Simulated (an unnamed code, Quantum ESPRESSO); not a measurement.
# honeycomb BAs, 1 layer in a field-effect set-up, part 2 of 7

Wanted: induced charge and band edges of honeycomb BAs, 1 layer beside a charged plate.

Quantum ESPRESSO 7.5; plane-wave DFT, PBE, GBRV ultrasoft pseudopotentials; geometry by the unnamed code with PAW datasets.

So far: The structure; Relaxation with the unnamed code.

## 3. Self-consistent run: neutral sheet, no gate

The neutral sheet is the reference for densities and bands.

Level of this step: plane-wave DFT, PBE, GBRV ultrasoft pseudopotentials (Quantum ESPRESSO 7.5).

Input file g0.in:

```
&control
  prefix = 'g0'
  outdir = './out'
  pseudo_dir = './pseudo'
  calculation = 'scf'
  tprnfor = .true.
  tefield = .true.
  dipfield = .true.
/
&system
  ibrav = 0
  nat = 2
  ntyp = 2
  ecutwfc = 40
  ecutrho = 200
  occupations = 'smearing'
  smearing = 'fd'
  degauss = 0.004
  edir = 3
  emaxpos = 0.251636
  eopreg = 0.01
  eamp = 0.0
  nbnd = 10
/
&electrons
  conv_thr = 1e-07
  mixing_beta = 0.4
  electron_maxstep = 120
  mixing_mode = 'local-TF'
/
ATOMIC_SPECIES
  As  74.9216  as_pbe_v1.uspp.F.UPF
  B   10.8100  b_pbe_v1.4.uspp.F.UPF
CELL_PARAMETERS angstrom
  3.38418265601982 0.00000000000000 0.00000000000000
  -1.69209132800991 2.93078815115986 -0.00000000000000
  0.00000000000000 -0.00000000000000 22.00000000000000
ATOMIC_POSITIONS crystal
  As  0.666666666667 0.333333333333 0.499999790061
  B   0.333333333333 0.666666666667 0.500000209939
K_POINTS automatic
  12 12 1 0 0 0
```

Command:

```sh
OMP_NUM_THREADS=1 mpirun -n 4 pw.x -nk 4 -in g0.in > g0.out
```

What it wrote:

```text
Program PWSCF v.7.5 starts
[citation notice left out]

     Parallel version (MPI & OpenMP), running on       4 processor cores
     Number of MPI processes:                 4
     Threads/MPI process:                     1

     MPI processes distributed on     1 nodes
[...]
Current dimensions of program PWSCF are:
     Max number of different atomic species (ntypx) = 10
     Max number of k-points (npk) =  40000
     Max angular momentum in pseudopotentials (lmaxx) =  4
     Presently no symmetry can be used with electric field

     K-points division:     npool     =       4
     Subspace diagonalization in iterative solution of the eigenvalue problem:
     a serial algorithm will be used

     G-vector sticks info
     --------------------
     sticks:   dense  smooth     PW     G-vecs:    dense   smooth      PW
     Sum         559     451    151                70321    50309    9727

     Using Slab Decomposition

     bravais-lattice index     =            0
     lattice parameter (alat)  =       6.3952  a.u.
     unit-cell volume          =    1472.5075 (a.u.)^3
     number of atoms/cell      =            2
     number of atomic types    =            2
     number of electrons       =         8.00
     number of Kohn-Sham states=           10
     kinetic-energy cutoff     =      40.0000  Ry
     charge density cutoff     =     200.0000  Ry
     scf convergence threshold =      1.0E-07
     mixing beta               =       0.4000
     number of iterations used =            8  local-TF  mixing
     Exchange-correlation=  SLA  PW   PBX  PBC
                           (   1   4   3   4   0   0   0)

     celldm(1)=   6.395178  celldm(2)=   0.000000  celldm(3)=   0.000000
     celldm(4)=   0.000000  celldm(5)=   0.000000  celldm(6)=   0.000000

     crystal axes: (cart. coord. in units of alat)
               a(1) = (   1.000000   0.000000   0.000000 )
               a(2) = (  -0.500000   0.866025  -0.000000 )
               a(3) = (   0.000000  -0.000000   6.500831 )

     reciprocal axes: (cart. coord. in units 2 pi/alat)
               b(1) = (  1.000000  0.577350  0.000000 )
               b(2) = ( -0.000000  1.154701  0.000000 )
               b(3) = ( -0.000000  0.000000  0.153826 )

     PseudoPot. # 1 for As read from file:
     ./pseudo/as_pbe_v1.uspp.F.UPF
     Pseudo is Ultrasoft + core correction, Zval =  5.0
     Generated by new atomic code, or converted to UPF format
     Using radial grid of  875 points,  6 beta functions with:
                l(1) =   0
                l(2) =   0
                l(3) =   1
                l(4) =   1
                l(5) =   2
                l(6) =   2
     Q(r) pseudized with  8 coefficients,  rinner =    1.300   1.300   1.300
                                                       1.300   1.300

     PseudoPot. # 2 for B  read from file:
     ./pseudo/b_pbe_v1.4.uspp.F.UPF
     Pseudo is Ultrasoft + core correction, Zval =  3.0
     Generated by new atomic code, or converted to UPF format
     Using radial grid of  781 points,  4 beta functions with:
                l(1) =   0
                l(2) =   0
                l(3) =   1
                l(4) =   1
     Q(r) pseudized with  8 coefficients,  rinner =    1.100   1.100   1.100

     atomic species   valence    mass     pseudopotential
     As                5.00    74.92160     As( 1.00)
     B                 3.00    10.81000     B ( 1.00)

     No symmetry found

   Cartesian axes

     site n.     atom                  positions (alat units)
         1        As     tau(   1) = (   0.5000000   0.2886751   3.2504142  )
         2        B      tau(   2) = (  -0.0000000   0.5773503   3.2504169  )

     number of k points=    74  Fermi-Dirac smearing, width (Ry)=  0.0040
                       cart. coord. in units 2pi/alat
        k(    1) = (   0.0000000   0.0000000   0.0000000), wk =   0.0138889
        k(    2) = (   0.0000000   0.0962250   0.0000000), wk =   0.0277778
        k(    3) = (   0.0000000   0.1924501   0.0000000), wk =   0.0277778
        k(    4) = (   0.0000000   0.2886751   0.0000000), wk =   0.0277778
        k(    5) = (   0.0000000   0.3849002   0.0000000), wk =   0.0277778
        k(    6) = (   0.0000000   0.4811252   0.0000000), wk =   0.0277778
        k(    7) = (   0.0000000  -0.5773503   0.0000000), wk =   0.0138889
        k(    8) = (   0.0833333   0.0481125   0.0000000), wk =   0.0277778
        k(    9) = (   0.0833333   0.1443376   0.0000000), wk =   0.0277778
        k(   10) = (   0.0833333   0.2405626   0.0000000), wk =   0.0277778
[...]
k(   74) = (  -0.5000000  -0.8660254   0.0000000), wk =   0.0138889

     Dense  grid:    70321 G-vectors     FFT dimensions: (  30,  30, 192)

     Smooth grid:    50309 G-vectors     FFT dimensions: (  25,  25, 180)

     Initial potential from superposition of free atoms

     starting charge       7.9995, renormalised to       8.0000

     negative rho (up, down):  1.136E-04 0.000E+00

     Adding external electric field

     Computed dipole along edir(3) :
        Dipole               -0.0000 Ry au,         -0.0000 Debye
        Dipole field         -0.0000 Ry au,

        Potential amp.        0.0000 Ry
        Total length         41.1582 bohr

     Starting wfcs are    8 randomized atomic wfcs +    2 random wfcs

     Self-consistent Calculation

     iteration #  1     ecut=    40.00 Ry     beta= 0.40
     Davidson diagonalization with overlap
     ethr =  1.00E-02,  avg # of iterations =  6.7

     negative rho (up, down):  1.862E-06 0.000E+00

     Adding external electric field

     Computed dipole along edir(3) :
        Dipole               -0.0284 Ry au,         -0.0721 Debye
        Dipole field         -0.0002 Ry au,

        Potential amp.        0.0199 Ry
        Total length         41.1582 bohr

     total energy              =     -46.61926557 Ry
     estimated scf accuracy    <       0.16628555 Ry

     iteration #  2     ecut=    40.00 Ry     beta= 0.40
[...]
negative rho (up, down):  1.777E-08 0.000E+00

[...]
Dipole               -0.0797 Ry au,         -0.2025 Debye
[...]
total energy              =     -46.60984258 Ry
     estimated scf accuracy    <       0.05171254 Ry

     iteration #  3     ecut=    40.00 Ry     beta= 0.40
[...]
c_bands:  1 eigenvalues not converged
[...]
Dipole               -0.1603 Ry au,         -0.4074 Debye
[...]
total energy              =     -46.61043980 Ry
     estimated scf accuracy    <       0.01090444 Ry

     iteration #  4     ecut=    40.00 Ry     beta= 0.40
[...]
Dipole               -0.2147 Ry au,         -0.5458 Debye
[...]
total energy              =     -46.61055015 Ry
     estimated scf accuracy    <       0.00288380 Ry

     iteration #  5     ecut=    40.00 Ry     beta= 0.40
[...]
Dipole               -0.2369 Ry au,         -0.6021 Debye
[...]
total energy              =     -46.61061678 Ry
     estimated scf accuracy    <       0.00233214 Ry

     iteration #  6     ecut=    40.00 Ry     beta= 0.40
[...]
negative rho (up, down):  1.617E-04 0.000E+00

[...]
Dipole               -0.2199 Ry au,         -0.5590 Debye
[...]
total energy              =     -46.61066168 Ry
     estimated scf accuracy    <       0.00130140 Ry

     iteration #  7     ecut=    40.00 Ry     beta= 0.40
[...]
negative rho (up, down):  1.197E-03 0.000E+00

[...]
Dipole               -0.1402 Ry au,         -0.3564 Debye
[...]
total energy              =     -46.60962920 Ry
     estimated scf accuracy    <       0.00240626 Ry

     iteration #  8     ecut=    40.00 Ry     beta= 0.40
[...]
negative rho (up, down):  2.113E-03 0.000E+00

[...]
Dipole               -0.0487 Ry au,         -0.1239 Debye
[...]
total energy              =     -46.60965656 Ry
     estimated scf accuracy    <       0.00166011 Ry

     iteration #  9     ecut=    40.00 Ry     beta= 0.40
[...]
negative rho (up, down):  1.248E-03 0.000E+00

[...]
Dipole               -0.0265 Ry au,         -0.0673 Debye
[...]
total energy              =     -46.60993405 Ry
     estimated scf accuracy    <       0.00067971 Ry

     iteration # 10     ecut=    40.00 Ry     beta= 0.40
[...]
negative rho (up, down):  1.404E-03 0.000E+00

[...]
Dipole               -0.0068 Ry au,         -0.0173 Debye
[...]
total energy              =     -46.61003798 Ry
     estimated scf accuracy    <       0.00006521 Ry

     iteration # 11     ecut=    40.00 Ry     beta= 0.40
[...]
negative rho (up, down):  8.014E-04 0.000E+00

[...]
Dipole               -0.0033 Ry au,         -0.0085 Debye
[...]
total energy              =     -46.61004155 Ry
     estimated scf accuracy    <       0.00001199 Ry

     iteration # 12     ecut=    40.00 Ry     beta= 0.40
[...]
negative rho (up, down):  6.123E-04 0.000E+00

[...]
Dipole               -0.0019 Ry au,         -0.0049 Debye
[...]
total energy              =     -46.61004015 Ry
     estimated scf accuracy    <       0.00000376 Ry

     iteration # 13     ecut=    40.00 Ry     beta= 0.40
[...]
negative rho (up, down):  3.508E-04 0.000E+00

[...]
Dipole               -0.0006 Ry au,         -0.0016 Debye
[...]
total energy              =     -46.61003939 Ry
     estimated scf accuracy    <       0.00000084 Ry

     iteration # 14     ecut=    40.00 Ry     beta= 0.40
[...]
negative rho (up, down):  2.655E-04 0.000E+00

[...]
Dipole                0.0000 Ry au,          0.0000 Debye
[...]
total energy              =     -46.61003953 Ry
     estimated scf accuracy    <       0.00000055 Ry

     iteration # 15     ecut=    40.00 Ry     beta= 0.40
[...]
negative rho (up, down):  2.613E-04 0.000E+00

[...]
Dipole               -0.0003 Ry au,         -0.0007 Debye
[...]
End of self-consistent calculation

          k = 0.0000 0.0000 0.0000 (  6323 PWs)   bands (ev):

   -17.0830  -7.1723  -4.8129  -4.8129   0.3591   0.5698   1.3484   1.5541
     1.5541   1.5680

          k = 0.0000 0.0962 0.0000 (  6327 PWs)   bands (ev):

   -16.9869  -7.0637  -5.4444  -5.0214   0.4846   0.7050   1.4664   1.6856
     1.8441   1.9777

          k = 0.0000 0.1925 0.0000 (  6329 PWs)   bands (ev):

   -16.7020  -6.8181  -6.7410  -5.5048   0.3932   0.8691   1.8129   2.0508
     2.7226   2.9824

          k = 0.0000 0.2887 0.0000 (  6325 PWs)   bands (ev):

   -16.2415  -8.3593  -6.2152  -6.0360  -0.0534   1.4496   1.4548   2.4473
     2.6573   3.4693

          k = 0.0000 0.3849 0.0000 (  6291 PWs)   bands (ev):

   -15.6415  -9.8097  -6.4761  -5.5156  -0.4382   0.0522   2.2614   3.2567
     3.5053   4.2850

          k = 0.0000 0.4811 0.0000 (  6271 PWs)   bands (ev):

   -15.0125 -10.9724  -6.7590  -4.7383  -1.1962  -0.6854   3.2819   4.2862
     4.5921   5.2997

[...]
the Fermi energy is    -2.8716 ev

!    total energy              =     -46.61003980 Ry
     estimated scf accuracy    <       0.00000003 Ry
     smearing contrib. (-TS)   =      -0.00000175 Ry
     internal energy E=F+TS    =     -46.61003806 Ry

     The total energy is F=E-TS. E is the sum of the following terms:
     one-electron contribution =    -124.56299376 Ry
     hartree contribution      =      63.39929289 Ry
     xc contribution           =     -34.47833674 Ry
     ewald contribution        =      49.03199955 Ry
     electric field correction =       0.00000000 Ry

     convergence has been achieved in  15 iterations

     negative rho (up, down):  2.613E-04 0.000E+00

     Forces acting on atoms (cartesian axes, Ry/au):

     atom    1 type  1   force =     0.00000001    0.00000010    0.00000273
     atom    2 type  2   force =    -0.00000001   -0.00000010   -0.00000273

     Total force =     0.000004     Total SCF correction =     0.000222
     SCF correction compared to forces is large: reduce conv_thr to get better values

[...]
=------------------------------------------------------------------------------=
   JOB DONE.
=------------------------------------------------------------------------------=
```

Read from the output:

```
free energy                          : -634.1619 eV
Fermi energy                         : -2.872 eV
dipole along the normal              : -1.46e-4 e·Å
valence top, on the run's zero       : -3.248 eV
conduction bottom, on the run's zero : -2.495 eV
gap by band count                    : 0.7528 eV
```

The run needed 15 iterations to bring the estimated error under 1e-07 Ry.

## 4. Density by pp.x

The density shows how far the electrons spill into the vacuum.

Input file g0.rho.in:

```
&inputpp
  prefix = 'g0'
  outdir = './out'
  filplot = 'g0.rho.dat'
  plot_num = 0
/
```

Command:

```sh
OMP_NUM_THREADS=1 mpirun -n 4 pp.x -in g0.rho.in > g0.rho.out
```

What it wrote:

```text
[banner, memory and clock lines left out]
Program POST-PROC v.7.5 starts

          URL

     ./out/g0.save/

     IMPORTANT: XC functional enforced from input :
     Exchange-correlation= PBE
                           (   1   4   3   4   0   0   0)
     Any further DFT definition will be discarded
     Please, verify this is what you really want

     negative rho (up, down):  2.613E-04 0.000E+00

     Adding external electric field

     Computed dipole along edir(3) :
        Dipole               -0.0003 Ry au,         -0.0007 Debye
        Dipole field         -0.0000 Ry au,

        Potential amp.        0.0002 Ry
        Total length         41.1582 bohr

     Calling punch_plot, plot_num =   0
     Writing data to file  g0.rho.dat
     Message from routine chdens:
     namelist plot not found or invalid, exiting
```

Read from the output:

| Property | Result |
| --- | --- |
| electrons by integration | 8.000 e |

Mean over planes. Valence density, planar mean against z:

z (Å), valence density, planar mean (e/Å³) and a bar:
```
      7.0      0.000 
      7.5      0.000 
      8.0      0.001 
      8.5      0.002 
      9.0      0.010 #
      9.5      0.042 ###
     10.0      0.155 ##########
     10.5      0.362 ######################
     11.0      0.489 ##############################
     11.5      0.362 ######################
     12.0      0.155 ##########
     12.5      0.042 ###
     13.0      0.010 #
     13.5      0.002 
     14.0      0.001 
     14.5      0.000 
     15.0      0.000
```

Valence density in the ca plane at fractional y = 0.333, with atoms of As within 0.2 Å of it. It is the smooth field of the valence electrons, not physical close to the nuclei.

Values in units of 1e-1 e/Å³, 5 rows by 16 columns, each cell a mean:
```
0.0 0.0 0.0 0.0 0.0 0.0 0.4 3.7 4.8 1.4 0.1 0.0 0.0 0.0 0.0 0.0
0.0 0.0 0.0 0.0 0.0 0.0 0.6 3.8 7.1 2.0 0.1 0.0 0.0 0.0 0.0 0.0
0.0 0.0 0.0 0.0 0.0 0.0 0.4 3.7 4.7 1.4 0.1 0.0 0.0 0.0 0.0 0.0
0.0 0.0 0.0 0.0 0.0 0.0 0.2 2.1 3.3 0.7 0.1 0.0 0.0 0.0 0.0 0.0
0.0 0.0 0.0 0.0 0.0 0.0 0.2 2.0 3.2 0.7 0.1 0.0 0.0 0.0 0.0 0.0
```
Columns run along c (16.0 Å, from fractional 0.14 to 0.86 of the cell), rows up along a (3.4 Å). Atoms in or near the plane, at fractional coordinates: As at (0.50, 0.67).

## 5. Potential by pp.x

The neutral sheet's potential is written as the reference.

Input file g0.pot.in:

```
&inputpp
  prefix = 'g0'
  outdir = './out'
  filplot = 'g0.pot.dat'
  plot_num = 11
/
```

Command:

```sh
OMP_NUM_THREADS=1 mpirun -n 4 pp.x -in g0.pot.in > g0.pot.out
```

(Continued in part 3 of 7.)

[Logs are printed without paths, hosts, clocks, repeated set-up lines and the standing remarks that a program may print on its own settings, such as how far it seeks lower states.]

[Hosts, paths, dates, database ids (printed as entryN), source tags and the programs' standing remarks are cut or masked in the printed files.]

[Maps of the electrostatic potential energy from the unnamed code leave out the sawtooth potential of an applied field or a dipole correction, so their vacuum need not be flat; planar profiles and work functions include it.]
